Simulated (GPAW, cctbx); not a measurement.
# Bonding in (ZnSe)1(MgS)1 as X-rays see it

Question: by how much does bonding change the X-ray structure factors of (ZnSe)1(MgS)1, how firmly does DFT give the change, and what does a routine refinement make of it?

The cell is a (ZnSe)1(MgS)1 superlattice along [001] of the zinc-blende type, started at the mean lattice constant and relaxed freely, with no substrate. All numbers below are calculated.

## Step 1: Relax the structure

The density hangs on the geometry, so cell and atoms are relaxed first, with the symmetry held. The cutoff is set higher than for the density because stress converges slowly with plane waves.

Settings: GPAW 26.7.0, PBE, 570 eV, 6×6×4 k-points (along the axes of the calculation cell), Fermi–Dirac width 0.05 eV, BFGS to 0.03 eV/Å.

```text
cell
1.0
     4.044650788    0.000000000    0.000000000
     0.000000000    4.044650788    0.000000000
     0.000000000    0.000000000    5.720000000
Zn Se Mg S
1 1 1 1
Direct
0.000000000 0.000000000 0.000000000
0.500000000 0.000000000 0.250000000
0.500000000 0.500000000 0.500000000
0.000000000 0.500000000 0.750000000
```

```console
$ OMP_NUM_THREADS=1 mpirun -n 4 gpaw python run.py > gpaw.log
```

```text
BFGS:    0      -14.434954        0.834911
BFGS:    1      -14.459768        0.699981
BFGS:    2      -14.529127        0.126275
BFGS:    3      -14.529913        0.111071
...
BFGS:    8      -14.531722        0.030433
BFGS:    9      -14.531824        0.031516
BFGS:   10      -14.531912        0.019746
cell  4.0529 4.0237 5.7166  90.00 90.00 90.00
volume 93.225 A^3, largest force 0.020 eV/A, largest stress 0.11 GPa
```

After 10 steps the volume has changed by -0.4 % and the energy by -0.097 eV; the largest stress left is 0.11 GPa. It took 78 s on 4 cores of Intel(R) Xeon(R) 6975P-C (Granite Rapids) (shared host), peak memory 1.1 GiB.

Relaxed structure: Pmm2 (no. 25), a = 4.0237 Å, b = 4.0529 Å, c = 5.7166 Å, α = 90.00°, β = 90.00°, γ = 90.00°.

| atom | mult. | x | y | z |
| --- | --- | --- | --- | --- |
| Se1 | 1 | 0 | 1/2 | 0.7629 |
| Zn1 | 1 | 0 | 0 | 0.0116 |
| S1 | 1 | 1/2 | 0 | 0.2400 |
| Mg1 | 1 | 1/2 | 1/2 | 0.4855 |

## Step 2: Density and charge transfer

X-rays see the whole electron density, so the PAW density is rebuilt with its core regions. Subtracting spherical free atoms from the same code cancels the cores and leaves the deformation density Δρ, the part due to bonding.

Settings: PBE, 450 eV, 6×6×5 k-points (along the axes of the calculation cell), Fermi–Dirac width 0.05 eV; primitive cell of 4 atoms.

```console
$ OMP_NUM_THREADS=1 mpirun -n 4 gpaw python run.py > gpaw.log
```

```text
|iter:   1|       0s |  -15.170876 | +0.15 |       |
|iter:   2|       1s |  -15.020081 | -1.48 | -1.14 |
|iter:   3|       1s |  -14.482080 | -1.14 | -1.18 |
...
|iter:   8|       3s |  -14.489219c| -5.54 | -3.64 |
|iter:   9|       4s |  -14.489219c| -6.99 | -4.44c|
|iter:  10|       4s |  -14.489219c| -7.85c| -5.09c|
```

```text
grid (40, 40, 56)  electrons 92.000  moved by bonding 0.919 e
deformation density beyond 0.5 A of the nuclei: max 0.145, min -0.079 e/A^3
atom        x       y       z   Voronoi charge  moment
Se1    0.0000  0.5000  0.7629     -0.296       0.00
Zn2    0.0000  0.0000  0.0116      0.299       0.00
S 3    0.5000  0.0000  0.2400     -0.333       0.00
Mg4    0.5000  0.5000  0.4855      0.330       0.00
mean inner potential of superposed free atoms 11.926 V
total magnetic moment 0.000 muB
```

Deformation density in a plane through the shortest contact of the Zn atom at the origin, in 0.01 e/Å³ (clipped at ±99); x from -1.6 to 4.0 Å, y from 2.4 down to -2.4 Å:

```text
  3   .   .  -4   0   0   0  -1  -1  -1  -1  -1  -1  -1  -1  -1
  6   .   .  -6  -1   0   0  -1  -1  -1  -1  -1  -1  -1  -1  -1
  3   0   5   7   4   1  -1  -1  -1  -1   0   0   0  -1  -1  -1
  2   5   9  10   4   0  -2  -1   0   0   0   2   3   1   0  -1
  1   2   3  -1  -5  -6  -4   0   2   0  -2   2   5   3   1  -1
 -1  -2  -4  -7   .  -3  -7   2   7   2  -7   .   1   2   1   0
 -2  -3  -5  -2   .   .  -8   3  11   6   .   .  -8  -2   0   0
 -1  -2  -5  -5   .  -3  -6   2   8   5  -3   .   0   2   1   0
 -1  -1  -2  -5  -6  -5  -4   0   3   3   3   9  10   6   1  -1
 -1  -1  -1  -2  -2  -3  -2  -1   0   1   4   7   6   0  -3  -3
 -1  -1  -1  -1  -1  -1  -1  -1  -1   0   0  -1  -6  -7  -6  -6
 -1  -1  -1  -1  -1  -1  -1  -1  -1  -1  -3  -5  -3   .   .  -7
 -1  -1  -1  -1  -1  -1  -1  -1  -1  -1  -3  -5  -3   .   .  -7
```

Atoms in or within 0.15 Å of the plane: Zn (3.4, -2.2), Zn (0.0, 0.0), S (2.4, 0.0), S (-1.0, 2.2) Å. Dots mark points within about 0.45 Å of a nucleus; large values next to them are atomic features.

S gains most (-0.33 e) and Mg loses most (+0.33 e), as electronegativity suggests. Such charges fall far short of formal ones, since overlapping free atoms already put density on their neighbours. Along the shortest contact from the Zn atom at the map's origin, Zn–S at 2.40 Å, Δρ is +0.08 e/Å³ at the midpoint and highest, +0.11, 1.43 Å from Zn (points within 0.5 Å of a nucleus left out): a bond charge, the mark of covalency, pulled towards S. At the midpoints of other shortest contacts it is +0.09 (S–Mg, 2.46 Å), +0.08 (Se–Zn, 2.48 Å) and +0.09 (Se–Mg, 2.56 Å) e/Å³. Point values carry grid noise of about 0.01 e/Å³. The run needed 10 iterations, 8.4 s.

## Step 3: Structure factors

The Fourier components of Δρ, added to those of the free atoms, give the static X-ray structure factors; the Mott–Bethe relation turns them into the Fourier components V of the potential that fast electrons feel.

```text
static structure factors of the conventional cell: F in electrons, V (Mott-Bethe) in volts
   h  k  l      d  |F| table  |F| free   |F| DFT   change   |V| free  |V| DFT  change %
   0  0  1  5.7166    25.492    25.473    25.487    0.014     1.189    1.174     -1.3
   0  1  0  4.0529     0.139     0.125     0.089   -0.036     0.101    0.072    -29.1
   1  0  0  4.0237    34.051    34.029    33.903   -0.126     1.569    1.669      6.4
   0  1  1  3.3063    54.406    54.430    54.722    0.292     5.604    5.445     -2.8
   1  0  1  3.2904    54.795    54.823    55.086    0.263     5.653    5.504     -2.6
   0  0  2  2.8583     5.610     5.683     6.033    0.350     0.952    0.810    -14.9
   1  1  0  2.8555     5.555     5.629     5.974    0.345     0.951    0.812    -14.5
   1  1  1  2.5545    22.376    22.336    22.277   -0.059     1.024    1.043      1.9
   0  1  2  2.3358    32.282    32.199    32.113   -0.086     1.663    1.692      1.7
   1  0  2  2.3302     0.665     0.715     0.639   -0.075     0.169    0.166     -1.8
   0  2  0  2.0265    65.839    65.705    65.575   -0.130     5.309    5.335      0.5
   1  1  2  2.0201    65.138    65.003    64.885   -0.118     5.235    5.258      0.5
   2  0  0  2.0118    65.650    65.513    65.403   -0.110     5.271    5.293      0.4
   0  2  1  1.9100    20.877    20.776    20.775   -0.002     0.998    1.004      0.6
```

The largest X-ray change is +0.35 e on 002, 6.2 % of |F|. For electrons V goes as (Z − F)/g², and among components above 0.1 V the largest relative change is this: |V| of 010 moves by -29.1 % (0.10 to 0.07 V) against -28.8 % in |F|. The last three rows still change by up to 0.12 e; the table stops while the angles are still low. The tabulated Hartree–Fock atoms differ from the free DFT atoms by up to 0.14 e, so the choice of reference atom matters too.

## Step 4: The functional ladder

The same geometry is run with other functionals, to see whether the bonding signal is larger than the spread between approximations. Free atoms are LDA for LDA and PBE otherwise; meta-GGAs and hybrids keep PBE cores. Any other changed setting is in the row's label.

| run | ΔF 002 (e) | ΔF 110 (e) | ΔF 011 (e) | q(S) (e) | moved (e) | time |
| --- | --- | --- | --- | --- | --- | --- |
| PBE | +0.350 | +0.345 | +0.292 | -0.333 | 0.919 | 8.4 s |
| LDA | +0.333 | +0.327 | +0.255 | -0.311 | 0.861 | 8.2 s |
| r2SCAN | +0.362 | +0.357 | +0.307 | -0.365 | 1.017 | 17 s |

At the base's settings ΔF(002) spans +0.333 to +0.362 e, a spread of 8 % of the PBE value; over the three listed reflections the spread is at most 18 %, so sign and size hold across the functionals. Times are from shared hosts.

## Step 5: What a spherical-atom refinement makes of it

Routine crystallography fits spherical atoms. To see the bias, intensities are simulated from tabulated atoms plus the DFT change ΔF, so that bonding alone can misfit (6108 reflections of the full sphere, merged to the counts below, to 0.4 Å, 1 % proportional noise plus counting noise, assumed isotropic U as listed, Δρ smeared by the mean U) and refined with cctbx over different ranges.

```csv
range,data,R1,GooF,U Se1 (true 0.0069),U Zn1 (true 0.0073),U S1 (true 0.0089),U Mg1 (true 0.0097),largest shift (Å),"Δρ max, min (e/Å³)"
all data,1763,0.0076,0.97,0.0069,0.0073,0.0089,0.0097,0.0001,"0.22, -0.25"
"low resolution, d > 0.84",221,0.0051,1.18,0.0069,0.0072,0.0088,0.0096,0.0003,"0.14, -0.10"
"high order, d < 0.75",1463,0.0093,0.94,0.0069,0.0073,0.0089,0.0097,0.0002,"0.20, -0.19"
"occupancies free, d > 0.7",358,0.0049,1.06,0.0069,0.0072,0.0091,0.0096,0.0004,"0.15, -0.14"
```

With all data GooF is 0.97, so at this noise the bonding hardly shows; the top residual peak, near noise level, lies 1.69 Å from Se and 2.18 Å from Mg. No U is off by more than 3 s.u. at low resolution. With Se1 held at 1 and the scale free, the other occupancies refine to Zn1 0.999(0.001), S1 1.003(0.003) and Mg1 0.999(0.003), within three s.u. of full.

## Step 6: Answer

Bonding moves 0.92 e in the primitive cell of (ZnSe)1(MgS)1 and changes the structure factors of the conventional cell in the table above by at most 0.35 e (002, 6.2 %). The shortest bond, Zn–S, has Δρ = +0.08 e/Å³ at its midpoint, a covalent bond charge. At the base's settings ΔF(002) spans +0.333 to +0.362 e, a spread of 8 % of the PBE value; over the three listed reflections the spread is at most 18 %, so sign and size hold across the functionals. With all data GooF is 0.97, so at this noise the bonding hardly shows. Limits: static density, frozen cores, no spin–orbit coupling.

[Outputs are excerpts: Python notices, other lines and further rows are left out; steps that failed or that the build refused (PBEsol, TPSS) are not shown.]

[Logs are printed without paths, hosts, clocks, repeated set-up lines and the standing remarks that a program may print on its own settings, such as how far it seeks lower states.]
